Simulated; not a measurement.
# Metal on semiconductor: SiC/GaN/HfN

Is SiC/GaN/HfN a contact for electrons or for holes? The semiconductor is SiC zinc blende(111), undoped, with its far face capped by hydrogen, and the metal is HfN rock salt(111), with GaN zinc blende(111) between them (whole bilayers). After relaxation the nearest pair at the metal is N–Ga at 1.88 Å, along the normal. The common net has a side of 3.097 Å, which strains the semiconductor by +0.0 %, the layer between by -3.7 % and the metal by -3.3 %, against typed lattice constants near PBE's. The first steps treat the bulk crystals alone.

Method: PBE DFT, plane waves, PAW files, in the first sound run; inputs show where later runs differ.

## (1) Starting point

Symmetry: F-43m, No. 216, cubic system. Conventional cell: a = 4.380 Å, b = 4.380 Å, c = 4.380 Å, α = 90.00°, β = 90.00°, γ = 90.00°. Nearest to Si lie 4 C at 1.90 Å. Nearest to C lie 4 Si at 1.90 Å. Farther neighbours are not listed.

## (2) The strained electrode, electrode SiC zinc blende(111)

The electrode is held to the junction's net and relaxed along the normal; its spacing is used for the ideal lead layers.

The input, input.yaml:

```yaml
crystal:
  lattice:
    - [3.097, 0.0, 0.0]
    - [-1.5485, 2.6820806755, 0.0]
    - [0.0, 0.0, 7.5866014998]
  atoms:
    - { symbol: Si, position: [0.0, 0.0, 0.0] }
    - { symbol: C, position: [0.0, 0.0, 0.25] }
    - { symbol: Si, position: [0.3333333333, 0.6666666667, 0.3333333333] }
    - { symbol: C, position: [0.3333333333, 0.6666666667, 0.5833333333] }
    - { symbol: Si, position: [0.6666666667, 0.3333333333, 0.6666666667] }
    - { symbol: C, position: [0.6666666667, 0.3333333333, 0.9166666667] }
kpoints:
  mp_grid: { grid: [12, 12, 4] }
scf:
  occupations: { method: fermi_dirac, width: 0.1 }
  max_iter: 150
hamiltonian:
  xc: pbe
relax:
  f_tol: 0.01
  max_steps: 40
  cell: { fix: [a, b, angles] }
```

Run with:

```sh
dft run input.yaml --threads 4 --pin off --max-ram 16384MiB --backend cpu --events-out ev --progress --plain --runs-dir out
```

Numbers of over 12 decimals in the logs are rounded to 6 here.

The log of the run:

```text
Engine: dft, aarch64-unknown-linux-gnu
Pseudopotentials: kind: paw
Pseudopotential: Si, paw, valence charge 4, recommended cutoff 420 eV (normal), Si.paw
Pseudopotential: C, paw, valence charge 4, recommended cutoff 420 eV (normal), C.paw
Functional definition: PBE
  parameter kappa = 0.804
  parameter beta = 0.066725
  exchange = pbe_x(kappa = kappa, mu = beta*pi^2/3)
  correlation = pbe_c(beta = beta)
Crystal: 6 atoms, lattice volume = 63.017 Å³
Basis set: ecut = 420 eV, 1225 PW (Γ), exchange–correlation on 48×48×108 points (8 copies of the dense FFT grid, shifted against one another)
Bands: 18, of which v1, the nominal top of the filled ones, is band 12 counted from 1 (11 counted from 0)
Symmetry: 18 space group operations
Space group: R3m (ITA 160), of the structure as read, at distance tolerance 4.0e-5 Å
k-points: 69 of 576 (time reversal used)
Non-local potential: Si, projectors of the file, l = 0: 2, l = 1: 2, l = 2: 2
Non-local potential: C, projectors of the file, l = 0: 2, l = 1: 2, l = 2: 1
PAW form: soft (Blöchl's): semilocal exchange-correlation on the pseudo side does not see the compensation charge
PAW one-centre angular grid: Si, 110 points (default); XC on 64 Gauss nodes
PAW one-centre angular grid: C, 110 points (default); XC on 64 Gauss nodes
Initial density: superposition of atomic densities (neutral atoms: chi_scale 0, normalization atom), corrected by the library's trained network
Initial wavefunctions: pseudopotential atomic-orbital guess
Functional: x = pbe(κ = 0.804, μ = 0.219515), c = pbe(β = 0.066725)
SCF iter   1: F=—  HF=-2661.480583 eV  |F-HF|=—  |Δ(HF+E_count)|=         —  Δρ=2.38e-3  dr2=3.80e-3  ethr=1.77e-3  ⟨swp⟩=5.7  Hψ=7146  notcnv=0
preconditioner: auto → none  [insulator: Δε(μ)=1.348 eV  Ē_g=11.854 eV  σ=0.100 eV  W_gap=1.00  n_scr=4 (ndim 8)  ℏωp=22.9 eV  f_vac=0.000  D(μ)=0.00/eV (n_scr^D=0)  ε∞_Penn≈4.7]
SCF iter   2: F=—  HF=-2661.480514 eV  |F-HF|=—  |Δ(HF+E_count)|=   6.86e-5  Δρ=5.54e-4  dr2=5.85e-5  ethr=1.58e-5  ⟨swp⟩=2.3  Hψ=2590  notcnv=0
SCF iter   3: F=—  HF=-2661.480679 eV  |F-HF|=—  |Δ(HF+E_count)|=   1.65e-4  Δρ=2.58e-4  dr2=1.20e-5  ethr=2.44e-7  ⟨swp⟩=2.8  Hψ=1980  notcnv=0
iter 4 did not close the SCF: its close was put off for the readings that it lacked (scf_convergence_deferred on its scf_iter line)
SCF iter   4: F=-2661.480725 eV  HF=-2661.480725 eV  |F-HF|=1.88e-7  |Δ(HF+E_count)|=   4.61e-5  Δρ=1.36e-5  dr2=5.17e-8  ethr=5.01e-8  ⟨swp⟩=2.0  Hψ=1946  notcnv=0
iter 5 did not close the SCF: its close was put off for the readings that it lacked (scf_convergence_deferred on its scf_iter line)
SCF iter   5: F=-2661.480725 eV  HF=-2661.480725 eV  |F-HF|=7.41e-10  |Δ(HF+E_count)|=   2.12e-7  Δρ=1.49e-6  dr2=9.24e-10  ethr=2.16e-10  ⟨swp⟩=2.0  Hψ=1968  notcnv=0
SCF iter   6: F=-2661.480725 eV  HF=-2661.480725 eV  |F-HF|=3.09e-11  |Δ(HF+E_count)|=  8.72e-10  Δρ=2.40e-7  dr2=2.16e-11  ethr=3.85e-12  ⟨swp⟩=1.4  Hψ=3467  notcnv=0
SCF 1 converged in 6 iterations: F = -2661.480725 eV  dr2 = 2.16e-11
  greatest PAW one-centre occupation: 0.643 electrons in one spin orbital (limit 2), on the C atom at site 5 (counted from 0), in its partial waves of l = 0
relax step   1: F+E_penalty+E_count = -2661.48072521 eV  Δ(F+E_penalty+E_count) = +0.000e0 eV  max|allowed force component| = 6.019e-4 eV/Å  Δτ_max = 0.0000 Å  P = -0.028 GPa  Ω = 63.017 Å³  fix = [a, b, alpha, beta, gamma]  reactions: a -0.015, b -0.015 GPa  (6 SCF iters, dr2 threshold 1.00e-7 eV, accepted)
Crystal: 6 atoms, lattice volume = 63.013 Å³
Initial density: handed on by an earlier stage of this run
Initial wavefunctions: those handed on with the density
iter 1 solved again at ethr=1.37e-9 eV; its pass at ethr=3.10e-3 eV (dr2=3.29e-7 eV) is discarded
SCF iter   1: F=—  HF=-2661.480711 eV  |F-HF|=—  |Δ(HF+E_count)|=         —  Δρ=2.20e-5  dr2=3.34e-7  ethr=1.37e-9  ⟨swp⟩=2.7  Hψ=6870  notcnv=0
preconditioner: auto → none  [insulator: Δε(μ)=1.373 eV  Ē_g=11.864 eV  σ=0.100 eV  W_gap=1.00  n_scr=4 (ndim 8)  ℏωp=22.9 eV  f_vac=0.000  D(μ)=0.00/eV (n_scr^D=0)  ε∞_Penn≈4.7]
SCF iter   2: F=—  HF=-2661.480735 eV  |F-HF|=—  |Δ(HF+E_count)|=   2.39e-5  Δρ=5.92e-6  dr2=1.72e-8  ethr=1.37e-9  ⟨swp⟩=2.0  Hψ=2070  notcnv=0
iter 3 did not close the SCF: its close was put off for the readings that it lacked (scf_convergence_deferred on its scf_iter line)
SCF iter   3: F=-2661.480735 eV  HF=-2661.480735 eV  |F-HF|=8.64e-11  |Δ(HF+E_count)|=   4.45e-9  Δρ=1.91e-6  dr2=1.30e-9  ethr=7.19e-11  ⟨swp⟩=2.1  Hψ=2054  notcnv=0
iter 4 did not close the SCF: its close was put off for the readings that it lacked (scf_convergence_deferred on its scf_iter line)
SCF iter   4: F=-2661.480735 eV  HF=-2661.480735 eV  |F-HF|=1.64e-11  |Δ(HF+E_count)|=  2.50e-11  Δρ=3.09e-7  dr2=2.37e-11  ethr=5.40e-12  ⟨swp⟩=2.0  Hψ=2072  notcnv=0
iter 5 did not close the SCF: its close was put off for the readings that it lacked (scf_convergence_deferred on its scf_iter line)
SCF iter   5: F=-2661.480735 eV  HF=-2661.480735 eV  |F-HF|=9.09e-13  |Δ(HF+E_count)|=  1.86e-11  Δρ=2.91e-8  dr2=3.26e-13  ethr=1.00e-12  ⟨swp⟩=1.0  Hψ=1242  notcnv=0
iter 6 did not close the SCF: its close was put off for the readings that it lacked (scf_convergence_deferred on its scf_iter line)
SCF iter   6: F=-2661.480735 eV  HF=-2661.480735 eV  |F-HF|=4.55e-13  |Δ(HF+E_count)|=  4.55e-13  Δρ=5.73e-9  dr2=1.10e-14  ethr=1.00e-12  ⟨swp⟩=1.0  Hψ=1242  notcnv=0
SCF iter   7: F=-2661.480735 eV  HF=-2661.480735 eV  |F-HF|=0.00e0  |Δ(HF+E_count)|=  1.36e-12  Δρ=1.24e-9  dr2=7.56e-16  ethr=1.00e-12  ⟨swp⟩=1.0  Hψ=2760  notcnv=0
SCF 2 converged in 7 iterations: F = -2661.480735 eV  dr2 = 7.56e-16
relax step   2: F+E_penalty+E_count = -2661.48073472 eV  Δ(F+E_penalty+E_count) = -9.504e-6 eV  max|allowed force component| = 1.022e-3 eV/Å  Δτ_max = 0.0000 Å  P = -0.011 GPa  Ω = 63.013 Å³  energy of the carried Pulay correction = +8.637e-6 eV  fix = [a, b, alpha, beta, gamma]  reactions: a -0.010, b -0.010 GPa  (7 SCF iters, dr2 threshold 7.10e-9 eV, accepted)
Initial wavefunctions: pseudopotential atomic-orbital guess (no wavefunctions were taken with the density)
iter 1 solved again at ethr=7.88e-8 eV; its pass at ethr=3.10e-3 eV (dr2=1.89e-5 eV) is discarded
SCF iter   1: F=—  HF=-2661.480711 eV  |F-HF|=—  |Δ(HF+E_count)|=         —  Δρ=4.10e-6  dr2=4.73e-9  ethr=7.88e-8  ⟨swp⟩=3.0  Hψ=10492  notcnv=0
eigensolver tolerance schedule: the retry pair's looser diagonalisation over-reported the residual by 3996.91 of it (diagonalisation noise at 0.11 of the residual, at the tolerance the schedule requests for it); recorded, not acted on — ethr = c·dr2/N_el stays at c = 1.0e-1
SCF iter   2: F=—  HF=-2661.480735 eV  |F-HF|=—  |Δ(HF+E_count)|=   2.40e-5  Δρ=2.24e-6  dr2=1.79e-9  ethr=1.97e-11  ⟨swp⟩=3.0  Hψ=2815  notcnv=0
SCF iter   3: F=—  HF=-2661.480735 eV  |F-HF|=—  |Δ(HF+E_count)|=  2.13e-10  Δρ=1.44e-6  dr2=6.54e-10  ethr=7.44e-12  ⟨swp⟩=1.0  Hψ=1242  notcnv=0
SCF iter   4: F=—  HF=-2661.480735 eV  |F-HF|=—  |Δ(HF+E_count)|=  4.27e-11  Δρ=9.20e-7  dr2=2.44e-10  ethr=2.73e-12  ⟨swp⟩=1.0  Hψ=1242  notcnv=0
SCF iter   5: F=—  HF=-2661.480735 eV  |F-HF|=—  |Δ(HF+E_count)|=  1.82e-12  Δρ=7.00e-7  dr2=1.37e-10  ethr=1.02e-12  ⟨swp⟩=1.0  Hψ=1242  notcnv=0
SCF iter   6: F=—  HF=-2661.480735 eV  |F-HF|=—  |Δ(HF+E_count)|=  9.09e-13  Δρ=5.39e-7  dr2=8.16e-11  ethr=1.00e-12  ⟨swp⟩=1.0  Hψ=1242  notcnv=0
iter 7 did not close the SCF: its close was put off for the readings that it lacked (scf_convergence_deferred on its scf_iter line)
SCF iter   7: F=-2661.480735 eV  HF=-2661.480735 eV  |F-HF|=1.82e-12  |Δ(HF+E_count)|=  9.09e-13  Δρ=2.86e-7  dr2=2.31e-11  ethr=1.00e-12  ⟨swp⟩=1.0  Hψ=1242  notcnv=0
iter 8 did not close the SCF: its close was put off for the readings that it lacked (scf_convergence_deferred on its scf_iter line)
SCF iter   8: F=-2661.480735 eV  HF=-2661.480735 eV  |F-HF|=4.55e-13  |Δ(HF+E_count)|=  9.09e-13  Δρ=1.04e-7  dr2=3.04e-12  ethr=1.00e-12  ⟨swp⟩=1.0  Hψ=1242  notcnv=0
iter 9 did not close the SCF: its close was put off for the readings that it lacked (scf_convergence_deferred on its scf_iter line)
SCF iter   9: F=-2661.480735 eV  HF=-2661.480735 eV  |F-HF|=4.55e-13  |Δ(HF+E_count)|=  9.09e-13  Δρ=3.64e-8  dr2=3.63e-13  ethr=1.00e-12  ⟨swp⟩=1.0  Hψ=1242  notcnv=0
iter 10 did not close the SCF: its close was put off for the readings that it lacked (scf_convergence_deferred on its scf_iter line)
SCF iter  10: F=-2661.480735 eV  HF=-2661.480735 eV  |F-HF|=1.36e-12  |Δ(HF+E_count)|=  4.55e-13  Δρ=3.81e-10  dr2=8.67e-17  ethr=1.00e-12  ⟨swp⟩=1.0  Hψ=1242  notcnv=0
SCF iter  11: F=-2661.480735 eV  HF=-2661.480735 eV  |F-HF|=9.09e-13  |Δ(HF+E_count)|=  9.09e-13  Δρ=4.02e-10  dr2=8.26e-17  ethr=1.00e-12  ⟨swp⟩=1.0  Hψ=2766  notcnv=0
SCF 3 converged in 11 iterations: F = -2661.480735 eV  dr2 = 8.26e-17
relax step   3: F+E_penalty+E_count = -2661.48073472 eV  Δ(F+E_penalty+E_count) = +2.274e-12 eV  max|allowed force component| = 1.022e-3 eV/Å  Δτ_max = 0.0000 Å  P = -0.012 GPa  Ω = 63.013 Å³  fix = [a, b, alpha, beta, gamma]  reactions: a -0.011, b -0.011 GPa  stress off target by 1.37e-2 GPa on what of the cell is left free  SCF on the basis re-selected at this cell (its energy is not comparable with the rows above)  (11 SCF iters)
basis re-selected at this cell: Δ(F+E_penalty+E_count) = +2.274e-12 eV, ΔP = -0.000 GPa vs the last step (what re-selecting the basis moved, of the pressure what is left beyond the Pulay correction that the steps carried, after the strain that the cell walked since its last selection, with what the two solves' SCF thresholds leave and, on support functions, any second-order correction that the steps lacked; it is no  [...]
SCF converged after 11 iterations
Free energy (F): -2661.480735 eV
Harris-Foulkes:  -2661.480735 eV  (|F-HF|=9.09e-13)
Internal energy: -2661.480680 eV  (E = F + TS)
E sigma→0 (E₀):  -2661.480708 eV
Entropy (-TS):   -0.000054 eV (-0.009 meV/atom)
Fermi energy:    10.071551 eV
--- Per-component energies (eV) ---
  E_band       = 82.509951
  E_kinetic    = 404.742827
  E_local      = -315.956988  (includes V_loc(G=0)·N_el)
  E_nonlocal   = 154.990211
  E_hartree    = 96.611039
  E_xc         = -315.708293
  E_vxc        = -327.066085  (∫ρ·V_xc dr)
  E_paw        = -1836.062422  (= ΣΔE_a)
  E_vpaw       = -27.422126  (= ΣTr[D̂ρ^β])
  E_aug_tail   = 0.000034  (compensation charges beyond the density's cutoff)
  E_ewald      = -850.097088
  E_smearing   = -0.000054  (= −TS)
  E_closure    = 0.000000  (closes the sum)
  Σ components = -2661.480735   (vs F -2661.480735, Δ=0.00e0)
--- Forces (eV/Å), atoms counted from 1 ---
  atom   1  Si    -0.00000000     0.00000000     0.00102225
  atom   2  C      0.00000000    -0.00000000    -0.00102214
  atom   3  Si    -0.00000000     0.00000000     0.00102225
  atom   4  C      0.00000000    -0.00000000    -0.00102214
  atom   5  Si    -0.00000000     0.00000000     0.00102225
  atom   6  C      0.00000000    -0.00000000    -0.00102214
  max |Σ_I F_I| component: 3.54e-7 eV/Å
--- Stress (GPa, compression-positive) ---
       -0.010601       0.000000      -0.000000
        0.000000      -0.010601      -0.000000
       -0.000000      -0.000000      -0.013740
  P = ⅓ Tr σ = -0.0116 GPa (-0.116 kbar)
--- Relaxed structure (2 steps of the walk, 2 accepted, 1 SCFs on fresh bases) ---
  F+E_penalty+E_count = -2661.48073472 eV   max|allowed force component| = 1.022e-3 eV/Å   (the final SCF, on the basis selected at the relaxed cell)
  cell:  # Å, volume = 63.0125 Å³
    - [3.097000, 0, 0]
    - [-1.548500, 2.682081, 0]
    - [0, 0, 7.586017]
  atoms:
    - { symbol: Si, position: [0, 0, -3.873759538431512e-6] }
    - { symbol: C, position: [0, 0, 0.250004] }
    - { symbol: Si, position: [0.333333, 0.666667, 0.333329] }
    - { symbol: C, position: [0.333333, 0.666667, 0.583337] }
    - { symbol: Si, position: [0.666667, 0.333333, 0.666663] }
    - { symbol: C, position: [0.666667, 0.333333, 0.916671] }
```

Run time: 5.3 s. Hardware: 4 threads of Arm Neoverse V2, shared host; peak memory 0.42 GiB; 20 s of CPU time.

Little changed from the start: no atom moved by 0.005 Å and no cell edge by 0.1 %.

Numbers from this step:

```yaml
free_energy: -2661.4807 eV
fermi_energy: 10.07 eV
pressure: -0.01165 GPa
```

(Continued in part 2 of 5.)

[Logs are printed without paths, hosts, clocks, repeated set-up lines and the standing remarks that a program may print on its own settings, such as how far it seeks lower states.]

[Hosts, paths, dates, database ids (printed as entryN), source tags and the programs' standing remarks are cut or masked in the printed files.]
